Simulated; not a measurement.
**What other settings do to the phonons of BaH2 (model cell, started as CdI2 type)**

Which inputs matter for the phonons of BaH2 (model cell, started as CdI2 type), and which break the run?

Calculated with an electronic-structure code; DFT PBE, scalar-relativistic, plane waves, PAW.

The structure was built from a prototype and need not be the compound's stable phase.

**1. Set-up**

The structure is trigonal, space group P-3m1 (No. 164). Conventional cell: a = 4.256 Å, b = 4.256 Å, c = 4.314 Å, α = 90.00°, β = 90.00°, γ = 120.00°. Nearest to Ba lie 6 H at 2.66 Å. H has 3 Ba at 2.66 Å nearest. Farther neighbours are not listed.

**2. Zone-centre response**

The cell comes from relaxations at this level that are not shown. The zone centre comes first: it holds the modes that light can see, as far as symmetry allows. The response to a homogeneous field gives the Born charges and the dielectric tensor, and its change with displacement the Raman tensors.

input.yaml

```yaml
crystal:
  lattice:
    - [4.2561083035, 0.0, 0.0]
    - [-2.1280541517, 3.6858979121, 0.0]
    - [0.0, 0.0, 4.3138977816]
  atoms:
    - { symbol: Ba, position: [0.0, 0.0, 0.0] }
    - { symbol: H, position: [0.3333333333, 0.6666666667, 0.2370893061] }
    - { symbol: H, position: [0.6666666667, 0.3333333333, 0.7629106939] }
kpoints:
  mp_grid: { grid: [6, 6, 4] }
hamiltonian:
  xc: pbe
scf:
  occupations: { method: fixed }
output:
  eigenvalues: true
phonons:
  method: dfpt
  dielectric: true
  rigid_motions: translations
  raman: true
```

Run with:

```sh
> dft run input.yaml --threads 4 --pin off --max-ram 7168MiB --backend cpu --events-out ev --progress --plain --runs-dir out
```

Numbers of over 12 decimals in the logs are rounded to 6 here.

What it wrote:

```text
Engine: dft, aarch64-unknown-linux-gnu
Pseudopotentials: kind: paw
Pseudopotential: Ba, paw, valence charge 10, recommended cutoff 420 eV (normal), Ba.paw
Pseudopotential: H, paw, valence charge 1, recommended cutoff 420 eV (normal), H.paw
Functional definition: PBE
  parameter kappa = 0.804
  parameter beta = 0.066725
  exchange = pbe_x(kappa = kappa, mu = beta*pi^2/3)
  correlation = pbe_c(beta = beta)
Crystal: 3 atoms, lattice volume = 67.675 Å³
Basis set: ecut = 420 eV, 1317 PW (Γ), exchange–correlation on 60×60×60 points (8 copies of the dense FFT grid, shifted against one another)
Bands: 10, of which v1, the nominal top of the filled ones, is band 6 counted from 1 (5 counted from 0)
Symmetry: 12 space group operations
k-points: 47 of 144 (irreducible under 2 space group operations, time reversal used)
Non-local potential: Ba, projectors of the file, l = 0: 3, l = 1: 2, l = 2: 2, l = 3: 2
Non-local potential: H, projectors of the file, l = 0: 2, l = 1: 1
PAW form: soft (Blöchl's): semilocal exchange-correlation on the pseudo side does not see the compensation charge
PAW one-centre angular grid: Ba, 194 points (default); XC on 64 Gauss nodes
PAW one-centre angular grid: H, 110 points (default); XC on 64 Gauss nodes
Initial density: superposition of atomic densities (neutral atoms: chi_scale 0, normalization atom), corrected by the library's trained network
Initial wavefunctions: pseudopotential atomic-orbital guess
Functional: x = pbe(κ = 0.804, μ = 0.219515), c = pbe(β = 0.066725)
SCF iter   1: F=—  HF=-5982.167280 eV  |F-HF|=—  |Δ(HF+E_count)|=         —  Δρ=1.94e-3  dr2=3.11e-3  ethr=1.77e-3  ⟨swp⟩=4.9  Hψ=3020  notcnv=0  defer=86
preconditioner: auto → none  [insulator: Δε(μ)=1.514 eV  Ē_g=12.080 eV  n_scr=8 (ndim 8)  ℏωp=14.3 eV  f_vac=0.000  ε∞_Penn≈2.4]
SCF iter   2: F=—  HF=-5982.167055 eV  |F-HF|=—  |Δ(HF+E_count)|=   2.24e-4  Δρ=4.80e-4  dr2=1.35e-4  ethr=2.59e-5  ⟨swp⟩=2.8  Hψ=1158  notcnv=0  defer=93
SCF iter   3: F=—  HF=-5982.167270 eV  |F-HF|=—  |Δ(HF+E_count)|=   2.14e-4  Δρ=1.45e-4  dr2=7.16e-6  ethr=1.13e-6  ⟨swp⟩=2.1  Hψ=682  notcnv=0  defer=91
SCF iter   4: F=—  HF=-5982.167315 eV  |F-HF|=—  |Δ(HF+E_count)|=   4.50e-5  Δρ=2.81e-5  dr2=2.99e-7  ethr=5.97e-8  ⟨swp⟩=2.0  Hψ=784  notcnv=0  defer=81
SCF iter   5: F=—  HF=-5982.167316 eV  |F-HF|=—  |Δ(HF+E_count)|=   1.34e-6  Δρ=4.83e-6  dr2=1.45e-8  ethr=2.49e-9  ⟨swp⟩=2.0  Hψ=714  notcnv=0  defer=36
SCF iter   6: F=—  HF=-5982.167316 eV  |F-HF|=—  |Δ(HF+E_count)|=   5.53e-8  Δρ=6.37e-7  dr2=2.99e-10  ethr=1.21e-10  ⟨swp⟩=2.0  Hψ=716  notcnv=0  defer=36
SCF iter   7: F=-5982.167316 eV  HF=-5982.167316 eV  |F-HF|=2.73e-12  |Δ(HF+E_count)|=  7.39e-10  Δρ=6.16e-8  dr2=3.11e-12  ethr=1.00e-12  ⟨swp⟩=10.5  Hψ=4301  notcnv=0
SCF 1 converged in 7 iterations: F = -5982.167316 eV  dr2 = 3.11e-12
  greatest PAW one-centre occupation: 0.955 electrons in one spin orbital (limit 2), on the Ba atom at site 0 (counted from 0), in its partial waves of l = 0
DFPT response loops at Γ: preconditioner auto → none (the input reference at scf.mixing.eps_inf says where Resta's filter doesn't serve); β = 0.50; Broyden in place of MSR1
── the response to a field inside a basis, on 12×12×10 k-points: an SCF that follows is theirs, and a resumed run solves both again ──
Bands: 7, of which v1, the nominal top of the filled ones, is band 6 counted from 1 (5 counted from 0)
k-points: 390
Initial density: handed on by an earlier stage of this run
Initial wavefunctions: pseudopotential atomic-orbital guess (no wavefunctions were taken with the density)
Eigensolver: Dense (390 Hₖ)
SCF iter   1: F=—  HF=-5982.167567 eV  |F-HF|=—  |Δ(HF+E_count)|=         —  Δρ=2.00e-4  dr2=5.02e-6  ethr=1.00e-1
preconditioner: auto → none  [insulator: Δε(μ)=1.570 eV  Ē_g=10.472 eV  n_scr=8 (ndim 8)  ℏωp=14.3 eV  f_vac=0.000  ε∞_Penn≈2.9]
SCF iter   2: F=—  HF=-5982.167573 eV  |F-HF|=—  |Δ(HF+E_count)|=   5.60e-6  Δρ=9.94e-5  dr2=1.22e-6  ethr=4.19e-8
SCF iter   3: F=—  HF=-5982.167575 eV  |F-HF|=—  |Δ(HF+E_count)|=   2.25e-6  Δρ=8.83e-6  dr2=1.94e-8  ethr=1.02e-8
SCF iter   4: F=—  HF=-5982.167575 eV  |F-HF|=—  |Δ(HF+E_count)|=   6.90e-9  Δρ=7.17e-7  dr2=3.27e-10  ethr=1.61e-10
SCF iter   5: F=-5982.167575 eV  HF=-5982.167575 eV  |F-HF|=1.09e-11  |Δ(HF+E_count)|=  7.19e-11  Δρ=1.56e-7  dr2=1.05e-11  ethr=2.72e-12
SCF 1 converged in 5 iterations: F = -5982.167575 eV  dr2 = 1.05e-11
DFPT response loops at Γ: mixed as the last ones told, above
DFPT response loops at Γ: mixed as the last ones told, above
WARN: field response: ε∞ stands inside a basis, on 12×12×10 points; the force constants stand on the 6×6×4 k-mesh, whose period is 11.98 times the interband length at k = (0.0000, 0.0000, 0.0000), direct gap 1.648 eV, under 14: take them and everything formed from them as unconverged, and compare with a denser kpoints.mp_grid
SCF converged after 7 iterations
Free energy (F): -5982.167316 eV
Harris-Foulkes:  -5982.167316 eV  (|F-HF|=2.73e-12)
Internal energy: -5982.167316 eV  (E = F + TS)
E sigma→0 (E₀):  -5982.167316 eV
Fermi energy:    4.059896 eV
--- Per-component energies (eV) ---
  E_band       = -86.893567
  E_kinetic    = 194.453103
  E_local      = -396.496360  (includes V_loc(G=0)·N_el)
  E_nonlocal   = 59.499206
  E_hartree    = 125.597580
  E_xc         = -186.025560
  E_vxc        = -158.677149  (∫ρ·V_xc dr)
  E_paw        = -5226.673376  (= ΣΔE_a)
  E_vpaw       = -36.865318  (= ΣTr[D̂ρ^β])
  E_aug_tail   = -0.002220  (compensation charges beyond the density's cutoff)
  E_ewald      = -552.519689
  E_smearing   = -0.000000  (= −TS)
  E_closure    = -0.000000  (closes the sum)
  Σ components = -5982.167316   (vs F -5982.167316, Δ=0.00e0)
--- Band table (eV; the first three rows and the last of 47) ---
  k-point 0: bands = ["-23.2004", "-8.4309", "-8.0519", "-8.0519", "0.5472", "4.0599", "5.7080", "7.4584", "7.4584", "10.1259"]
  k-point 1: bands = ["-23.1897", "-8.6094", "-8.0381", "-8.0381", "0.9956", "3.4928", "6.8862", "7.6194", "7.6194", "9.3301"]
  k-point 2: bands = ["-23.1789", "-8.7781", "-8.0242", "-8.0242", "1.6989", "2.7334", "7.7984", "7.7984", "8.7729", "8.8141"]
  k-point 46: bands = ["-23.1370", "-8.5939", "-8.4937", "-8.2590", "2.2557", "2.7581", "6.6687", "7.5153", "7.8143", "10.0854"]
--- Phonons (Γ-DFPT): 4 representative perturbations + reference, on 47 of 144 k-points (Σ response iterations 12) ---
  k mesh reduced under 2 symmetry operations, with k and −k counted as one. Each operation leaves every solved perturbation unchanged. A smaller set is not considered because the run solves the response to a homogeneous field
  ASR residual: 1.144e-3 → 0.000e0 eV/Å²; symmetrization residual: 2.072e-7 eV/Å²
  ASR residual per site (eV/Å²): 1.14e-3 2.04e-5 2.04e-5
  Γ frequencies (cm⁻¹): -247.79 0.00 0.00 0.00 551.85 551.85 625.50 801.02 801.02
  ε∞ (high-frequency dielectric tensor):
        4.044761    -0.000000     0.000000
       -0.000000     4.044761    -0.000000
        0.000000    -0.000000     3.831791
  softest optical mode at Γ: -247.79 cm⁻¹; the repairs (sum rule, projections) moved no ω² at Γ by more than (2.45 cm⁻¹)²
  Born effective charges Z* (e; rows j = field, columns β = displacement):
    site 0:
         2.46693   -0.00000    0.00000
        -0.00000    2.46693   -0.00000
         0.00000   -0.00000    2.25565
    site 1:
        -1.23347    0.00000   -0.00000
         0.00000   -1.23347    0.00000
        -0.00000    0.00000   -1.12783
    site 2:
        -1.23347    0.00000   -0.00000
         0.00000   -1.23347    0.00000
        -0.00000    0.00000   -1.12783
  Z* charge neutrality: 1.510e-3 e pre-enforcement
  solved inside a basis spanned on kpoints, on 12×12×10 k-points transformed towards the longest dipole: ε∞ is read to err by 1.1e-2, Z* by 1.3e-2 e (field_mesh: kpoints solves on kpoints); Z* is corrected for what the basis lacks
  Raman tensors (in the event stream and the table raman_tensors.tsv): an entry may err by 4.4e-3 Å², one of the second-order susceptibility by 1.1e-20 pm/V (basis, points and sum rule); their sum over the sites missed zero by 6.661e-16 Å² ahead of its enforcement
  optical modes at Γ without the LO–TO term, one row a degenerate level:
      ω (cm⁻¹)  modes    IR ((D/Å)²/amu)  static Raman (Å⁴/amu)  depolarisation
       -247.79      1            59.0807                 0.0000               —
        551.85      2           141.3333                 0.0000               —
        625.50      1             0.0000               761.3153           0.102
        801.02      2             0.0000               390.0708           0.750
  optical modes at Γ + LO–TO along q̂ = [1.0000, 0.0000, 0.0000]:
      ω (cm⁻¹)  modes    IR ((D/Å)²/amu)  static Raman (Å⁴/amu)  depolarisation
       -247.79      1            59.0807                 0.0000               —
        551.85      1            70.6667                 0.0000               —
        625.50      1             0.0000               761.3153           0.102
        801.02      2             0.0000               390.0708           0.750
        924.75      1            70.6667                 0.0000               —
  optical modes at Γ + LO–TO along q̂ = [0.0000, 1.0000, 0.0000]:
      ω (cm⁻¹)  modes    IR ((D/Å)²/amu)  static Raman (Å⁴/amu)  depolarisation
       -247.79      1            59.0807                 0.0000               —
        551.85      1            70.6667                 0.0000               —
        625.50      1             0.0000               761.3153           0.102
        801.02      2             0.0000               390.0708           0.750
        924.75      1            70.6667                 0.0000               —
  optical modes at Γ + LO–TO along q̂ = [0.0000, 0.0000, 1.0000]:
      ω (cm⁻¹)  modes    IR ((D/Å)²/amu)  static Raman (Å⁴/amu)  depolarisation
        551.85      2           141.3333                 0.0000               —
        625.50      1             0.0000               761.3153           0.102
        651.56      1            59.0807                 0.0000               —
        801.02      2             0.0000               390.0708           0.750
```

Elapsed: 3.8 min, on 4 threads of Arm Neoverse V2, shared host; peak memory 1.8 GiB; 11 min of CPU time.

The column dr2 measures how far the density is from self-consistency, as an energy; F and HF (Harris–Foulkes) agree once it is small.

A gap read on the k-mesh alone can miss the band edges.

Numbers from this step:

```yaml
gap_on_the_k_mesh: 1.469 eV
volume_per_atom: 22.56 Å³
sum_rule_residual_before_enforcement: 0.001144 eV/Å²
miss_of_the_charge_sum_rule: 0.001510 e
estimated_error_of_the_dielectric_tensor: 0.01058
estimated_error_of_the_born_charges: 0.01258 e
point_group: -3m
highest_optical_mode_at_the_zone_centre_no_lo_to_term: 801.0 cm⁻¹
lowest_optical_zone_centre_mode: -247.8 cm⁻¹
mean_high_frequency_dielectric_constant: 3.974
largest_born_charge_third_of_the_trace: 2.397 e
top_of_the_zone_centre_spectrum_with_the_field: 924.8 cm⁻¹
```

Without the LO-TO term. Patterns of degenerate modes are one choice out of their space. The modes at Γ (shares of kinetic energy by element, %) (negative means imaginary):

```tsv
mode	frequency (cm⁻¹)	symmetry	Ba %	H %
1	-247.8	A2u	1	99
2	0.0	acoustic	99	1
3	0.0	acoustic	99	1
4	0.0	acoustic	99	1
5	551.9	Eu	1	99
6	551.9	Eu	1	99
7	625.5	A1g	0	100
8	801.0	Eg	0	100
9	801.0	Eg	0	100
```

Displacements in mode 1 (-247.8 cm⁻¹), the largest set to 1:
```
Ba1  0.00  0.00 -0.01
H2   0.00  0.00  1.00
H3   0.00  0.00  1.00
```

Displacements in mode 8 (801.0 cm⁻¹), the largest set to 1:
```
Ba1  0.00  0.00  0.00
H2   0.04  1.00  0.00
H3  -0.04 -1.00  0.00
```

Before it was imposed, the acoustic sum rule was missed by 0.0011 eV/Å² and the charge sum rule by 0.0015 e. Small misses are needed for a sound result but don't prove that mesh and cutoff are converged. The lowest optical mode is imaginary, 247.8i cm⁻¹, so the energy falls along it.

The log warns of the k mesh: “the force constants stand on the 6×6×4 k-mesh, whose period is 11.98 times the interband length at k = (0.0000, 0.0000, 0.0000), direct gap 1.648 eV, under 14: take them and everything formed from them as unconverged”.

**3. Phonons on a q mesh**

Stability and thermal properties need the whole zone. Linear response on a 3×3×2 q mesh gives force constants as far as a supercell of that size would, and the tensors from the zone-centre run are typed in so that the long-range dipole term is interpolated apart.

input.yaml, the sections that differ from step 2:

```yaml
phonons:
  method: dfpt
  qmesh: [3, 3, 2]
  temperatures: { t_max: 1000, t_step: 50 }
  qpath:
    path:
      - [[0.0, 0.0, 0.0], [0.5, 0.0, 0.0], [0.33333333, 0.33333333, 0.0], [0.0, 0.0, 0.0], [0.0, 0.0, 0.5], [0.5, 0.0, 0.5], [0.33333333, 0.33333333, 0.5], [0.0, 0.0, 0.5]]
      - [[0.5, 0.0, 0.5], [0.5, 0.0, 0.0]]
      - [[0.33333333, 0.33333333, 0.5], [0.33333333, 0.33333333, 0.0]]
    npoints: 10
  non_analytic_term:
    high_frequency_dielectric_tensor: [[4.0448, 0.0, 0.0], [0.0, 4.0448, 0.0], [0.0, 0.0, 3.8318]]
    born_effective_charges:
      - { species: Ba, tensor: [[2.4669, 0.0, 0.0], [0.0, 2.4669, 0.0], [0.0, 0.0, 2.2557]] }
      - { species: H, tensor: [[-1.2335, 0.0, 0.0], [0.0, -1.2335, 0.0], [0.0, 0.0, -1.1278]] }
      - { species: H, tensor: [[-1.2335, 0.0, 0.0], [0.0, -1.2335, 0.0], [0.0, 0.0, -1.1278]] }
    source: "zone-centre run at this cell"
# crystal, kpoints, hamiltonian, scf, output: as in step 2
```

What it wrote:

```text
Warning: phonons: the dynamical matrix that this run interpolates holds no multipole term above the dipole-dipole one, and a site of this crystal is no centre of inversion, so its interpolated transverse optical and acoustic branches and sound speeds can stay off near Gamma, and the density of states and the thermodynamics with them. What a run solves at a wave vector of phonons.qpoints, Gamma apart, where the deck admits one, is free of this, and under fd what a larger phonons.supercell samples
[...]
Crystal: 3 atoms, lattice volume = 67.675 Å³
Basis set: ecut = 420 eV, 1317 PW (Γ), exchange–correlation on 60×60×60 points (8 copies of the dense FFT grid, shifted against one another)
Bands: 10, of which v1, the nominal top of the filled ones, is band 6 counted from 1 (5 counted from 0)
Symmetry: 12 space group operations
k-points: 24 of 144
[...]
SCF iter   1: F=—  HF=-5982.167289 eV  |F-HF|=—  |Δ(HF+E_count)|=         —  Δρ=1.94e-3  dr2=3.10e-3  ethr=1.77e-3  ⟨swp⟩=4.8  Hψ=1538  notcnv=0  defer=42
[...]
SCF iter   7: F=-5982.167316 eV  HF=-5982.167316 eV  |F-HF|=9.09e-13  |Δ(HF+E_count)|=  7.06e-10  Δρ=6.39e-8  dr2=3.20e-12  ethr=1.00e-12  ⟨swp⟩=8.5  Hψ=2322  notcnv=0
SCF 1 converged in 7 iterations: F = -5982.167316 eV  dr2 = 3.20e-12
[...]
NSCF: frozen V_eff on 24 k-points
[...]
DFPT response loops at q = (0, 0, 0) (fractional): preconditioner auto → none (the input reference at scf.mixing.eps_inf says where Resta's filter doesn't serve); β = 0.50; Broyden in place of MSR1
[...]
SCF converged after 7 iterations
Free energy (F): -5982.167316 eV
[...]
Internal energy: -5982.167316 eV  (E = F + TS)
E sigma→0 (E₀):  -5982.167316 eV
Fermi energy:    4.059896 eV
[...]
--- Band table (eV; the first three rows and the last of 24) ---
[...]
--- Phonons (Γ-DFPT): 4 representative perturbations + reference (Σ response iterations 12) ---
  ASR residual: 1.153e-3 → 0.000e0 eV/Å²; symmetrization residual: 1.555e-7 eV/Å²
  ASR residual per site (eV/Å²): 1.15e-3 2.68e-5 2.68e-5
  Γ frequencies (cm⁻¹): -247.79 0.00 0.00 0.00 551.85 551.85 625.50 801.02 801.02
--- Phonons (arbitrary-q DFPT): 6 irreducible q on the 3×3×2 mesh ---
  q = [0.0000, 0.0000, 0.0000] (star 1, of the zone-centre solve; hermiticity 1.40e-7, symmetrization 3.74e-11): -247.79 -0.00 0.00 0.00 551.85 551.85 625.50 801.02 801.02
  q = [0.0000, 0.0000, -0.5000] (star 1, 4 solved perturbations in 142 linear systems a pass and spin channel, the states on 47 of 144 k-point pairs; hermiticity 2.02e-7, symmetrization 8.37e-10): -23.76 -23.76 22.69 641.35 641.35 645.73 656.71 750.75 750.75
  q = [0.0000, 0.3333, 0.0000] (star 6, 6 solved perturbations on 84 of 144 k-point pairs; hermiticity 7.51e-8, symmetrization 9.85e-11): -53.80 59.92 94.51 296.70 501.25 640.91 706.12 746.10 936.53
[...]
sum rule: each row above includes the acoustic sum rule's correction from the zone centre's row sums; it moved no ω² by more than (2.69 cm⁻¹)²
  mesh force constants: q→R imaginary residual 0.00e0; ASR residual 1.153e-3 → 0.000e0 eV/Å²; symmetrization residual 2.665e-15 eV/Å²
  interpolated dispersion: 94 rows × 9 modes
  density of states and harmonic sums: on the 18×18×14 q-mesh, interpolated from the force constants of a 3×3×2 supercell (with the dipole–dipole term of supplied tensors)
  largest difference from the sums on the solved wave vectors: F 1.86e-2 eV, S 2.42e-5 and C_V 4.87e-6 eV/K
  zero-point energy: 0.245209 eV/cell   skipped modes (ω ≤ 0): 348, of them read as no rigid motion or as one in doubt: 345 (7.167e-1 modes/cell left out, lowest -247.79 cm⁻¹)   left out of the sums: 7.97e-2 of the cell's modes: C_V's classical limit lies that fraction below 3 k_B per atom; for a crystal, a wire or a layer, F and S can be off by more, and a phonons.interpolated_qmesh denser along its periods is the remedy for the sampling
```

Wall time 47 s (4 threads); peak memory 0.51 GiB.

This step gave:

- sum-rule residual before enforcement: 0.001153 eV/Å²
- lowest frequency on the path: -247.8 cm⁻¹
- highest frequency on the path or at a solved wavevector: 949.7 cm⁻¹
- lowest mode on the q mesh (acoustic modes at Γ apart): -247.8 cm⁻¹

Frequencies (cm⁻¹) solved at each irreducible wavevector; negative means imaginary. Frequencies by wavevector, by row:

```tsv
q in reciprocal lattice units	star	mode 1	mode 2	mode 3	mode 4	mode 5	mode 6	mode 7	mode 8	mode 9
0 0 0	1	-247.8	0	0	0	551.9	551.9	625.5	801	801
0 0 -0.5	1	-23.8	-23.8	22.7	641.4	641.4	645.7	656.7	750.8	750.8
0 0.3333 0	6	-53.8	59.9	94.5	296.7	501.2	640.9	706.1	746.1	936.5
0 0.3333 -0.5	6	26.6	29.2	90.6	303.8	479.2	621.6	744.3	760.5	862.9
0.3333 0.3333 0	2	-71.4	97.7	97.7	382.2	382.2	569.3	736.2	736.2	923.7
0.3333 0.3333 -0.5	2	62.9	81.9	81.9	393.5	393.5	679.7	753.7	753.7	834
```

Symmetry leaves 6 wavevectors to solve. The lowest mode among them, the acoustic zeros apart, lies at Γ and is imaginary, 247.8i cm⁻¹, so the energy falls along it.

**4. Test: Raman by displacements**

The change under test: Raman by displacements. Against the base run the input also has its own field response in place of the typed tensors and a cap on SCF iterations.

input.yaml, the sections that differ from step 3:

```yaml
scf:
  occupations: { method: fixed }
  max_iter: 70
phonons:
  method: fd
  dielectric: true
  rigid_motions: translations
  supercell: [1, 1, 1]
  raman: true
# crystal, kpoints, hamiltonian, output: as in step 3
```

What it wrote:

```text
Error: invalid value for `phonons.raman`: set with method: fd — Raman tensors are formed of the response to a field inside a basis, which finite displacements do not solve; remove raman or use method: dfpt
```

It took 0.01 s on 4 threads; peak memory 0.14 GiB.

The program refused the input before any cycle.

The program's message: “Error: invalid value for `phonons.raman`: set with method: fd — Raman tensors are formed of the response to a field inside a basis, which finite displacements do not solve; remove raman or use method: …”

The fault put into the input: Raman tensors asked of finite displacements.

[end of part 1 of 2]

[Logs are printed without paths, hosts, clocks, repeated set-up lines and the standing remarks that a program may print on its own settings, such as how far it seeks lower states.]

[Hosts, paths, dates, database ids (printed as entryN), source tags and the programs' standing remarks are cut or masked in the printed files.]
